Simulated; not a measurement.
# Dielectric response of CaO (110) films, part 3 of 3

Aim: the electronic and static ε of rocksalt CaO (110) from films of several thicknesses in a field.

Plane-wave DFT, PBE, built-in PAW (the session's first sound run).

So far. Step 22 (Relaxing in the field, 24 atoms, units 12, field -0.05 …): The dipole is -0.0924 e·Å, and the gap on the mesh 2.154 eV. Step 23 (Response with the atoms relaxed, 24 atoms, units 12): The induced dipole is that of a conductor 20.45 Å thick.

### Step 24. Electronic ε from the series

This step: plane-wave DFT, PBE, built-in PAW; permittivity from the thickness series, atoms held.

Each added layer adds t(1 − 1/ε) to the dipole term, so the slope against thickness gives ε without a choice of where the film ends.

Numbers from this step:

```yaml
slope: 0.7316
intercept_of_the_fit: 2.627 Å
eps_of_the_interior: 3.726
```

The equivalent conductor thickness by distance between the outer atoms:

```
distance between the outer atoms (Å)  equivalent conductor thickness (Å)
                                6.62                                7.49
                               11.76                                11.2
                               18.61                                16.3
```

By hand, from the thinnest and the thickest film: slope = (16.253 − 7.488) / (18.609 − 6.624) = 0.731, so ε = 1/(1 − 0.731) = 3.72.

### Step 25. Static ε from the series

This step: plane-wave DFT, PBE, built-in PAW; permittivity from the thickness series, atoms relaxed.

The same fit for the relaxed films. The nearer its slope lies to 1, the more ε hangs on small errors.

Numbers from this step:

```yaml
slope: 0.9246
intercept_of_the_fit: 3.246 Å
eps_of_the_interior: 13.27
```

Table of equivalent conductor thickness by distance between the outer atoms:

```
distance between the outer atoms (Å)  equivalent conductor thickness (Å)
                                6.62                                9.37
                               18.61                                20.5
```

By hand, from the thinnest and the thickest film: slope = (20.453 − 9.371) / (18.609 − 6.624) = 0.925, so ε = 1/(1 − 0.925) = 13.3. One nm of such a film has the capacitance of 3.9/13.3 = 0.29 nm of SiO₂ (its equivalent oxide thickness).

### Step 26. The bulk crystal

This step: plane-wave DFT, PBE, built-in PAW.

System of this step: rocksalt CaO. The structure is cubic, space group Fm-3m (No. 225). The conventional cell has a = 4.810 Å, b = 4.810 Å, c = 4.810 Å, α = 90.00°, β = 90.00°, γ = 90.00°. Nearest to Ca lie 6 O at 2.40 Å. O has 6 Ca at 2.40 Å nearest. Farther neighbours and most contacts between anions are not listed.

Band edges are better read in the bulk than in a thin slab, where confinement and surface states shift them. The bulk run gives them against its mean potential.

input.yaml reads:

```yaml
crystal:
  lattice:
    - [0.0, 2.405, 2.405]
    - [2.405, 0.0, 2.405]
    - [2.405, 2.405, 0.0]
  atoms:
    - { symbol: Ca, position: [0.0, 0.0, 0.0] }
    - { symbol: O, position: [0.5, 0.5, 0.5] }
kpoints:
  mp_grid: { grid: [10, 10, 10] }
  band_path: { path: [VBM, CBM], npoints: 1 }
hamiltonian:
  xc: pbe
scf:
  occupations: { method: fixed }
  convergence: { dr2_threshold: 1.0e-09 }
output:
  eigenvalues: true
checkpoint:
  write: bulk.run
  compress: false
  write_wavefunctions: false
```

The run is started by

```sh
$ dft run input.yaml --threads 8 --pin off --max-ram 12288MiB --backend cpu --events-out ev --progress --plain --runs-dir out
```

Run time: 0.45 s. Hardware: 8 threads of Arm Neoverse V2, shared host; peak memory 0.26 GiB.

This step gave:

```yaml
gap_on_the_k_mesh: 3.655 eV
gap_along_the_path: 3.655 eV
smallest_direct_gap_along_the_path: 4.029 eV
gap_the_smaller_of_path_and_mesh: 3.655 eV
```

The gap is 3.66 eV.

### Step 27. Band edges against the vacuum, levels PBE

This step: plane-wave DFT, PBE, built-in PAW; band edges against the vacuum, bulk levels by PBE.

System of this step: CaO (110), 12 units. The cell holds 24 atoms: 12 Ca and 12 O. Its edges and angles: a = 3.401 Å, b = 4.810 Å, c = 36.707 Å, α = 90.0°, β = 90.0°, γ = 90.0°. It derives from CaO (rocksalt CaO). Vacuum lies along c.

The averaged potential in the middle of the thickest slab ties the bulk's levels to the vacuum level.

align.yaml reads:

```yaml
surface:
  bulk: { run: bulk.run }
  slab: { run: end12.run, axis: 3 }
  face: plus
  period: 1.70059
```

The run is started by

```sh
$ dft align-bands align.yaml -- --threads 8 --pin off
```

Wall time 0.05 s (8 threads).

This step gave:

```yaml
ionisation_energy: 4.132 eV
electron_affinity: 0.4771 eV
slab_level_shift: 0.4877 eV
```

Check by hand: ionisation energy less affinity, 4.13 − (0.48) = 3.66 eV, is the bulk gap at this level.

The program warns that the averaged potential varies by 0.10 eV in the slab's middle, which these edges carry as an error.

### Step 28. The bulk with HSE06, k-mesh 8×8×8

This step: plane-wave DFT, HSE06, built-in PAW.

System of this step: rocksalt CaO. Symmetry: Fm-3m, No. 225, cubic system. The conventional cell has a = 4.810 Å, b = 4.810 Å, c = 4.810 Å, α = 90.00°, β = 90.00°, γ = 90.00°. Nearest to Ca lie 6 O at 2.40 Å. Nearest to O lie 6 Ca at 2.40 Å. Farther neighbours and most contacts between anions are not listed.

A hybrid functional removes part of the gap error, and is affordable in the small bulk cell.

input.yaml, the sections that differ from step 26:

```yaml
kpoints:
  mp_grid: { grid: [8, 8, 8] }
hamiltonian:
  xc: hse06
scf:
  occupations: { method: fixed }
  convergence: { dr2_threshold: 1.0e-08 }
checkpoint:
  write: bulk-hse.run
  compress: false
  write_wavefunctions: false
# crystal, output: as in step 26
```

The run is started by

```sh
$ dft run input.yaml --threads 8 --pin off --max-ram 12288MiB --backend cpu --events-out ev --progress --plain --runs-dir out
```

Elapsed: 2.5 s, on 8 threads; peak memory 1.3 GiB; 14 s of CPU time.

Numbers from this step:

- gap on the k-mesh: 5.313 eV

The gap is 5.31 eV.

### Step 29. Band edges against the vacuum, levels HSE06

This step: plane-wave DFT, PBE, built-in PAW; band edges against the vacuum, bulk levels by HSE06.

System of this step: CaO (110), 12 units. The cell holds 24 atoms: 12 Ca and 12 O. Its edges and angles: a = 3.401 Å, b = 4.810 Å, c = 36.707 Å, α = 90.0°, β = 90.0°, γ = 90.0°. It derives from CaO (rocksalt CaO). Vacuum lies along c.

The same line-up with the hybrid's levels.

align.yaml reads:

```yaml
surface:
  bulk: { run: bulk.run, levels_from: { run: bulk-hse.run } }
  slab: { run: end12.run, axis: 3 }
  face: plus
  period: 1.70059
```

The run is started by

```sh
$ dft align-bands align.yaml -- --threads 8 --pin off
```

It took 0.06 s on 8 threads.

Numbers from this step:

```
ionisation energy : 5.197 eV
electron affinity : -0.1156 eV
```

Check by hand: ionisation energy less affinity, 5.20 − (-0.12) = 5.31 eV, is the bulk gap at this level.

The program warns that the averaged potential varies by 0.10 eV in the slab's middle, which these edges carry as an error.

### Step 30. Varying the input

This step: plane-wave DFT, PBE, built-in PAW.

System of this step: CaO (110), 5 units. The cell holds 10 atoms: 5 Ca and 5 O. Cell: a = 3.401 Å, b = 4.810 Å, c = 24.802 Å, α = 90.0°, β = 90.0°, γ = 90.0°. It derives from CaO (rocksalt CaO). Vacuum lies along c.

A run with a changed input: it repeats the earlier run at 0.05 V/Å, 5 units with efield.dipole_correction from true to false.

input.yaml reads:

```yaml
crystal:
  lattice:
    - [3.40118362, 0.0, 0.0]
    - [0.0, 4.81, 0.0]
    - [0.0, 0.0, 24.802367235]
  atoms:
    - { symbol: Ca, position: [0.5, 0.5, 0.3664714463] }
    - { symbol: O, position: [0.5, 0.0, 0.3673303843] }
    - { symbol: Ca, position: [0.0, 0.0, 0.4285392016] }
    - { symbol: O, position: [0.0, 0.5, 0.4282478797] }
    - { symbol: Ca, position: [0.5, 0.5, 0.5000000001] }
    - { symbol: O, position: [0.5, 0.0, 0.4999999998] }
    - { symbol: Ca, position: [0.0, 0.0, 0.5714607986] }
    - { symbol: O, position: [0.0, 0.5, 0.5717521205] }
    - { symbol: Ca, position: [0.5, 0.5, 0.6335285531] }
    - { symbol: O, position: [0.5, 0.0, 0.6326696159] }
kpoints:
  mp_grid: { grid: [8, 6, 1] }
hamiltonian:
  xc: pbe
scf:
  occupations: { method: fixed }
  convergence: { dr2_threshold: 1.0e-10 }
efield:
  axis: 3
  dipole_correction: false
  ramp_position: 0.97
  ramp_width: 0.06
  amplitude: 0.05
output:
  write_potential: true
  write_density: true
  volumetric_format: npy
```

The run is started by

```sh
$ dft run input.yaml --threads 8 --pin off --max-ram 12288MiB --backend cpu --events-out ev --progress --plain --runs-dir out
```

It took 6.5 s on 8 threads; peak memory 1.2 GiB; 50 s of CPU time.

```
                     quantity  this run  earlier run  difference
dipole along the normal (e·Å)   0.04850      0.03385       0.015
       gap on the k-mesh (eV)     1.921        1.959      -0.039
```

With the dipole correction off, the periodic images add a field of their own to the typed one.

What moves beyond 0.01 in its unit (for the dipole 0.5 % and 5e-5 e·Å): dipole along the normal (+0.0146 e·Å) and gap on the k-mesh (-0.0385 eV).

These numbers are not those of the isolated slab.

### Step 31. Results

```json
{
  "electronic ε from the thickness series": "3.73",
  "static ε from the thickness series": "13.3",
  "local electronic ε, middle of 12 units": "3.77",
  "ionisation energy, levels by PBE": "4.13 eV",
  "electron affinity, levels by PBE": "0.477 eV",
  "ionisation energy, levels by HSE06": "5.20 eV",
  "electron affinity, levels by HSE06": "-0.116 eV"
}
```

In words: The films give an electronic ε of 3.73 and a static ε of 13.3. The slope of the series and the field inside the thickest film give 3.73 and 3.77, in agreement. Ions raise ε from 3.73 to 13.3. The static value rests on two thicknesses alone. HSE06 levels deepen the valence edge by 1.06 eV on the same PBE surface dipole. The bulk conduction edge lies above the vacuum level: a negative electron affinity. The alignment warns that the averaged potential still varies by 0.10 eV in the slab's middle, which the band edges carry as an error. The in-plane lattice constants are held at typed bulk values. Semilocal functionals tend to overestimate the electronic ε a little.

[Logs are printed without paths, hosts, clocks, repeated set-up lines and the standing remarks that a program may print on its own settings, such as how far it seeks lower states.]

[Hosts, paths, dates, database ids (printed as entryN), source tags and the programs' standing remarks are cut or masked in the printed files.]

[Maps of the electrostatic potential energy from the program leave out the sawtooth potential of an applied field or a dipole correction, so their vacuum need not be flat; planar profiles and work functions include it.]
